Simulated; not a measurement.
# Scatterers in a linear Ge chain, part 2 of 6

Wanted: T(E), conductance and thermopower of the chain with each of a few defects.

DFT RPBE, plane waves, PAW; relaxation of a chain's period (the session's first sound run).

So far. Step 2 (The relaxed wire): The cell's length comes to 2.374 Å with no moment.

## Step 3: The perfect wire

This step: DFT RPBE, plane waves, PAW; channels and complex bands of a perfect chain.

At the relaxed period the Bloch states of the perfect chain are found at each energy: those that move forward count the open channels, and those that decay describe how a disturbance dies away inside the wire itself. An energy step of 0.035 eV is under the 0.039 eV that the program asks for its thermal average at 300 K.

Contents of input.yaml:

```yaml
crystal:
  lattice:
    - [7.5, 0.0, 0.0]
    - [0.0, 7.5, 0.0]
    - [0.0, 0.0, 2.3740985488]
  atoms:
    - { symbol: Ge, position: [0.5, 0.5, 0.0] }
kpoints:
  mp_grid: { grid: [1, 1, 34] }
scf:
  occupations: { method: fermi_dirac, width: 0.05 }
hamiltonian:
  xc: rpbe
output:
  transmission:
    e_range: [-2, 2]
    de: 0.035
    kmesh: [1, 1]
    reduced_basis: true
    leads: [[0, 0]]
```

On the command line:

```sh
$ dft run input.yaml --threads 4 --pin off --max-ram 8192MiB --backend cpu --events-out ev --progress --plain --runs-dir out
```

Numbers of over 12 decimals in the logs are rounded to 6 here.

What it wrote:

```text
[...]
Crystal: 1 atoms, lattice volume = 133.543 Å³
Basis set: ecut = 420 eV, 2599 PW (Γ)
Bands: 11, of which v1, the nominal top of the filled ones, is band 7 counted from 1 (6 counted from 0)
Symmetry: 16 space group operations
[...]
k-points: 18 of 34
[...]
SCF iter   1: F=—  HF=-4299.322129 eV  |F-HF|=—  |Δ(HF+E_count)|=         —  Δρ=2.05e-3  dr2=6.04e-3  ethr=1.77e-3  ⟨swp⟩=5.8  Hψ=1178  notcnv=0
[...]
SCF iter   6: F=-4299.321273 eV  HF=-4299.321273 eV  |F-HF|=5.53e-8  |Δ(HF+E_count)|=   9.06e-7  Δρ=5.90e-6  dr2=6.76e-8  ethr=7.14e-10  ⟨swp⟩=3.3  Hψ=929  notcnv=0
SCF 1 converged in 6 iterations: F = -4299.321273 eV  dr2 = 6.76e-8
[...]
transmission: 3 of 18 steps passed
transmission: 6 of 18 steps passed
[...]
transmission: 18 of 18 steps passed
SCF converged after 6 iterations
Free energy (F): -4299.321273 eV
[...]
Internal energy: -4299.314058 eV  (E = F + TS)
E sigma→0 (E₀):  -4299.317666 eV
Entropy (-TS):   -0.007215 eV (-7.215 meV/atom)
Fermi energy:    -2.505365 eV
[...]
--- Band table (eV; the first three rows and the last of 18) ---
  k-point 0: bands = [... 3 lower, -26.7745, -26.7745, -12.3591, -3.6141, -3.6141, 0.7407, 2.3315, 3.7374]
  k-point 1: bands = [... 3 lower, -26.7765, -26.7765, -12.3370, -3.5900, -3.5900, 0.7633, 2.3545, 3.7601]
  k-point 2: bands = [... 3 lower, -26.7824, -26.7824, -12.2707, -3.5179, -3.5179, 0.8310, 2.4233, 3.8283]
  k-point 17: bands = [... 3 lower, -26.8641, -26.6513, -5.7246, -5.6484, 1.6671, 1.6671, 5.3111, 5.3111]
--- Transmission ---
  basis      : 497 plane waves across, 3 finite elements along
  points     : 1, standing for a mesh of 1 x 1
  filling    : by the input's occupations and mesh, since the crystals that have channels conduct as metals do. If one of these is a semiconductor, that mesh has misplaced its level
  energies   : 115 from -2.000000 to 1.990000 eV about the Fermi level, 0.035000 eV apart; the leads are filled to 0.000000 eV, and channels, transmission and decay are at -0.005000 eV
  crystal 0  : Ge1, at the sites [0, 0], period 2.3741 Å: whole cells are its period
    offset         : up to 0.0000 Å between an atom of the period and one for which it stands
    filled         : 35.6 meV over the level at which it is neutral
    channels       : 3.000000e0 a spin
    conductance    : 4.1323e14 S/m² at 300 K; may be off by some 0.0 % by where its bands' edges are placed, 0.0 % from the distance to neutral
```

Wall time 4.4 s (4 threads of Intel Xeon Platinum 8559C (Emerald Rapids), shared host); peak memory 0.48 GiB.

Reading the cycles: dr2 is the Hartree energy of the density residual (eV), the measure of convergence; HF is the Harris–Foulkes estimate of the energy, which meets the free energy F at convergence.

Numbers from this step:

* energy at zero smearing: -4299.3177 eV
* channels at the energy nearest the Fermi level, one spin: 3
* conductance of the lead as this run defines it: 3.000 G₀
* band gap: 0 eV

The open channels of the lead, one spin by energy, zero at the Fermi level:

| energy (eV) | open channels of the lead, one spin |
| --- | --- |
| -2.000 | 1 |
| -1.895 | 1 |
| -1.790 | 1 |
| -1.685 | 1 |
| -1.615 | 1 |
| -1.510 | 1 |
| -1.405 | 1 |
| -1.300 | 1 |
| -1.195 | 1 |
| -1.090 | 3 |
| -0.985 | 3 |
| -0.915 | 3 |
| -0.810 | 3 |
| -0.705 | 3 |
| -0.600 | 3 |
| -0.495 | 3 |
| -0.390 | 3 |
| -0.285 | 3 |
| -0.215 | 3 |
| -0.110 | 3 |
| -0.005 | 3 |
| 0.100 | 3 |
| 0.205 | 3 |
| 0.310 | 3 |
| 0.415 | 3 |
| 0.485 | 3 |
| 0.590 | 3 |
| 0.695 | 3 |
| 0.800 | 3 |
| 0.905 | 3 |
| 1.010 | 3 |
| 1.115 | 3 |
| 1.185 | 3 |
| 1.290 | 3 |
| 1.395 | 3 |
| 1.500 | 3 |
| 1.605 | 3 |
| 1.710 | 3 |
| 1.815 | 3 |
| 1.885 | 3 |

The slowest values at each energy, most degenerate partners merged, listed up to 1.5 1/Å. Table of Im kz of the slowest decaying states by energy, zero at the Fermi level:

| energy (eV) | decay 1 (Å⁻¹) | decay 2 (Å⁻¹) | decay 3 (Å⁻¹) | decay 4 (Å⁻¹) |
| --- | --- | --- | --- | --- |
| -2.000 | 0.471 | 1.18 | 1.34 | 1.48 |
| -1.790 | 0.412 | 1.16 | 1.32 | 1.46 |
| -1.615 | 0.356 | 1.14 | 1.31 | 1.45 |
| -1.405 | 0.273 | 1.11 | 1.28 | 1.43 |
| -1.195 | 0.147 | 1.09 | 1.26 | 1.41 |
| -0.985 | 1.06 | 1.24 | 1.39 | 1.39 |
| -0.810 | 1.04 | 1.22 | 1.37 | 1.37 |
| -0.600 | 1.01 | 1.20 | 1.35 | 1.35 |
| -0.390 | 0.985 | 1.18 | 1.33 | 1.33 |
| -0.215 | 0.961 | 1.16 | 1.31 | 1.32 |
| -0.005 | 0.931 | 1.13 | 1.29 | 1.30 |
| 0.205 | 0.901 | 1.11 | 1.27 | 1.28 |
| 0.415 | 0.869 | 1.08 | 1.25 | 1.26 |
| 0.590 | 0.842 | 1.06 | 1.23 | 1.24 |
| 0.800 | 0.808 | 1.03 | 1.21 | 1.22 |
| 1.010 | 0.773 | 1.01 | 1.18 | 1.19 |
| 1.185 | 0.742 | 0.982 | 1.16 | 1.17 |
| 1.395 | 0.703 | 0.954 | 1.14 | 1.15 |
| 1.605 | 0.662 | 0.924 | 1.11 | 1.13 |
| 1.815 | 0.618 | 0.894 | 1.09 | 1.10 |

By hand: the program gives 4.1323 × 10^14 S/m² over the cell's cross-section of 56.25 Å² = 5.625 × 10^-19 m², so one cell conducts 2.324 × 10^-4 S. Divided by G0 = 2e²/h = 7.748 × 10^-5 S this is 3.00 G0, a resistance of 4.30 kΩ.

At the computed energy nearest the Fermi level there are 3 channels a spin, and the thermal average gives 3.00 G₀.

## Step 4: Relaxation of the scattering region, 14 atoms, defect one Ge replaced by Zn

This step: DFT RPBE, plane waves, PAW; relaxation of a junction in a chain, ends held.

System of this step: linear Ge chain, one Ge replaced by Zn. The cell holds 14 atoms: 13 Ge and 1 Zn. Cell: a = 7.500 Å, b = 7.500 Å, c = 33.273 Å, α = 90.0°, β = 90.0°, γ = 90.0°. Regions: held atoms, 7 atoms (7 Ge); free atoms, 7 atoms (6 Ge and 1 Zn). Vacuum lies along a and b. The structure's axis is c.

7 atoms at the defect are free to relax, while 7 stay where the perfect chain has them, so that the ends still repeat as a lead.

Contents of input.yaml:

```yaml
crystal:
  lattice:
    - [7.5, 0.0, 0.0]
    - [0.0, 7.5, 0.0]
    - [0.0, 0.0, 33.2733796832]
  atoms:
    - { symbol: Ge, position: [0.5, 0.5, 0.0] }
    - { symbol: Ge, position: [0.5, 0.5, 0.07135129] }
    - { symbol: Ge, position: [0.5, 0.5, 0.142702579] }
    - { symbol: Ge, position: [0.5, 0.5, 0.214053869] }
    - { symbol: Ge, position: [0.5, 0.5, 0.285405158] }
    - { symbol: Ge, position: [0.5, 0.5, 0.356756448] }
    - { symbol: Ge, position: [0.5, 0.5, 0.428107737] }
    - { symbol: Zn, position: [0.5, 0.5, 0.5] }
    - { symbol: Ge, position: [0.5, 0.5, 0.571892263] }
    - { symbol: Ge, position: [0.5, 0.5, 0.643243552] }
    - { symbol: Ge, position: [0.5, 0.5, 0.714594842] }
    - { symbol: Ge, position: [0.5, 0.5, 0.785946131] }
    - { symbol: Ge, position: [0.5, 0.5, 0.857297421] }
    - { symbol: Ge, position: [0.5, 0.5, 0.92864871] }
kpoints:
  mp_grid: { grid: [1, 1, 2] }
scf:
  occupations: { method: fermi_dirac, width: 0.05 }
hamiltonian:
  xc: rpbe
relax:
  constraints: [{ sites: [0, 1, 2, 3, 11, 12, 13] }]
  f_tol: 0.03
  max_steps: 40
```

What it wrote:

```text
[...]
Crystal: 14 atoms, lattice volume = 1871.628 Å³
Basis set: ecut = 420 eV, 36599 PW (Γ), exchange–correlation on 108×108×450 points (8 copies of the dense FFT grid, shifted against one another)
Bands: 117, of which v1, the nominal top of the filled ones, is band 97 counted from 1 (96 counted from 0)
Symmetry: 16 space group operations
[...]
k-points: 2
[...]
SCF iter   1: F=—  HF=-59214.691691 eV  |F-HF|=—  |Δ(HF+E_count)|=         —  Δρ=2.84e-3  dr2=1.42e0  ethr=1.77e-3  ⟨swp⟩=6.0  Hψ=846  notcnv=0
[...]
SCF iter   8: F=-59214.619312 eV  HF=-59214.619315 eV  |F-HF|=3.56e-6  |Δ(HF+E_count)|=   1.99e-6  Δρ=8.60e-6  dr2=5.89e-6  ethr=1.16e-8  ⟨swp⟩=3.0  Hψ=738  notcnv=0
SCF 1 converged in 8 iterations: F = -59214.619312 eV  dr2 = 5.89e-6
[...]
relax step   1: F+E_penalty+E_count = -59214.61931153 eV  Δ(F+E_penalty+E_count) = +0.000e0 eV  max|allowed force component| = 1.047e0 eV/Å  Δτ_max = 0.0000 Å  (8 SCF iters, dr2 threshold 2.25e-5 eV, accepted)
[...]
SCF iter   6: F=-59214.722188 eV  HF=-59214.722197 eV  |F-HF|=9.18e-6  |Δ(HF+E_count)|=   6.40e-6  Δρ=2.03e-5  dr2=1.81e-5  ethr=3.51e-8  ⟨swp⟩=4.0  Hψ=679  notcnv=0
SCF 2 converged in 6 iterations: F = -59214.722188 eV  dr2 = 1.81e-5
[...]
relax step   2: F+E_penalty+E_count = -59214.72218796 eV  Δ(F+E_penalty+E_count) = -1.029e-1 eV  max|allowed force component| = 3.833e-1 eV/Å  Δτ_max = 0.0411 Å  (6 SCF iters, dr2 threshold 6.85e-5 eV, accepted)
SCF iter   1: F=—  HF=-59214.741268 eV  |F-HF|=—  |Δ(HF+E_count)|=         —  Δρ=7.13e-4  dr2=8.74e-2  ethr=3.18e-4  ⟨swp⟩=3.0  Hψ=340  notcnv=0  defer=15
[...]
SCF iter   6: F=-59214.734871 eV  HF=-59214.734873 eV  |F-HF|=1.96e-6  |Δ(HF+E_count)|=   5.95e-7  Δρ=1.19e-5  dr2=5.63e-6  ethr=4.73e-9  ⟨swp⟩=4.0  Hψ=696  notcnv=0
SCF 3 converged in 6 iterations: F = -59214.734871 eV  dr2 = 5.63e-6
relax step   3: F+E_penalty+E_count = -59214.73487060 eV  Δ(F+E_penalty+E_count) = -1.268e-2 eV  max|allowed force component| = 6.761e-2 eV/Å  Δτ_max = 0.0227 Å  (6 SCF iters, dr2 threshold 9.18e-6 eV, accepted)
SCF iter   1: F=—  HF=-59214.735357 eV  |F-HF|=—  |Δ(HF+E_count)|=         —  Δρ=9.70e-5  dr2=1.51e-3  ethr=9.81e-6  ⟨swp⟩=1.5  Hψ=303  notcnv=0  defer=15
[...]
SCF iter   6: F=-59214.735238 eV  HF=-59214.735238 eV  |F-HF|=2.14e-8  |Δ(HF+E_count)|=   1.27e-8  Δρ=1.22e-6  dr2=5.81e-8  ethr=5.15e-11  ⟨swp⟩=4.0  Hψ=697  notcnv=0
SCF 4 converged in 6 iterations: F = -59214.735238 eV  dr2 = 5.81e-8
relax step   4: F+E_penalty+E_count = -59214.73523808 eV  Δ(F+E_penalty+E_count) = -3.675e-4 eV  max|allowed force component| = 1.162e-3 eV/Å  Δτ_max = 0.0031 Å  (6 SCF iters, accepted)
SCF converged after 6 iterations
Free energy (F): -59214.735238 eV
[...]
Internal energy: -59214.635499 eV  (E = F + TS)
E sigma→0 (E₀):  -59214.685369 eV
Entropy (-TS):   -0.099739 eV (-7.124 meV/atom)
Fermi energy:    -2.485627 eV
[...]
--- Forces (eV/Å), atoms counted from 1 ---
  atom   1  Ge     0.00000000     0.00000000     0.00000000
  atom   2  Ge     0.00000000    -0.00000000    -0.15589977
  atom   3  Ge    -0.00000000     0.00000000     0.18652115
  atom   4  Ge     0.00000000     0.00000000    -0.06690024
  atom   5  Ge    -0.00000000     0.00000000    -0.00012978
  atom   6  Ge    -0.00000000     0.00000000    -0.00116186
  atom   7  Ge     0.00000000     0.00000000     0.00008950
  atom   8  Zn    -0.00000000     0.00000000     0.00000000
  atom   9  Ge     0.00000000     0.00000000    -0.00008950
  atom  10  Ge    -0.00000000     0.00000000     0.00116186
  atom  11  Ge    -0.00000000     0.00000000     0.00012978
  atom  12  Ge     0.00000000    -0.00000000     0.06690024
  atom  13  Ge    -0.00000000     0.00000000    -0.18652115
  atom  14  Ge     0.00000000    -0.00000000     0.15589977
  max |Σ_I F_I| component: 2.78e-17 eV/Å
--- Relaxed structure (4 steps of the walk, 4 accepted, 0 SCFs on fresh bases) ---
  F+E_penalty+E_count = -59214.73523808 eV   max|allowed force component| = 1.162e-3 eV/Å
  atoms:
    - { symbol: Ge, position: [0.5, 0.5, 0.0] }
    - { symbol: Ge, position: [0.5, 0.5, 0.07135129] }
    - { symbol: Ge, position: [0.5, 0.5, 0.142702579] }
    - { symbol: Ge, position: [0.5, 0.5, 0.214053869] }
    - { symbol: Ge, position: [0.5, 0.5, 0.285995] }
    - { symbol: Ge, position: [0.5, 0.5, 0.358582] }
    - { symbol: Ge, position: [0.5, 0.5, 0.426708] }
    - { symbol: Zn, position: [0.5, 0.5, 0.5] }
    - { symbol: Ge, position: [0.5, 0.5, 0.573292] }
    - { symbol: Ge, position: [0.5, 0.5, 0.641418] }
    - { symbol: Ge, position: [0.5, 0.5, 0.714005] }
    - { symbol: Ge, position: [0.5, 0.5, 0.785946131] }
    - { symbol: Ge, position: [0.5, 0.5, 0.857297] }
    - { symbol: Ge, position: [0.5, 0.5, 0.928649] }
```

It took 15 s on 4 threads; peak memory 2.6 GiB.

The steps of the relaxation:

| step | energy less that of the first step (eV) | largest force component (eV/Å) |
| --- | --- | --- |
| 1 | 0.0000 | 1.0466 |
| 2 | -0.1029 | 0.3833 |
| 3 | -0.1156 | 0.0676 |
| 4 | -0.1159 | 0.0012 |

Forces are held to the 16 operations that the run works with; a distortion that breaks them can't arise in this run.

The atoms that moved most (Å):

| atom | dx | dy | dz | length |
| --- | --- | --- | --- | --- |
| Ge10 | 0.000 | 0.000 | -0.061 | 0.061 |
| Ge6 | 0.000 | 0.000 | 0.061 | 0.061 |
| Ge9 | 0.000 | 0.000 | 0.047 | 0.047 |
| Ge7 | 0.000 | 0.000 | -0.047 | 0.047 |
| Ge11 | 0.000 | 0.000 | -0.020 | 0.020 |
| Ge5 | 0.000 | 0.000 | 0.020 | 0.020 |

Numbers from this step:

- energy at zero smearing: -59214.6854 eV

The largest force component on a free atom ends at 0.001 eV/Å, under the limit of 0.03. Zn ends nearest to Ge at 2.44 Å and Ge at 2.44 Å.

(Continued in part 3 of 6.)

[Logs are printed without paths, hosts, clocks, repeated set-up lines and the standing remarks that a program may print on its own settings, such as how far it seeks lower states.]

[Hosts, paths, dates, database ids (printed as entryN), source tags and the programs' standing remarks are cut or masked in the printed files.]
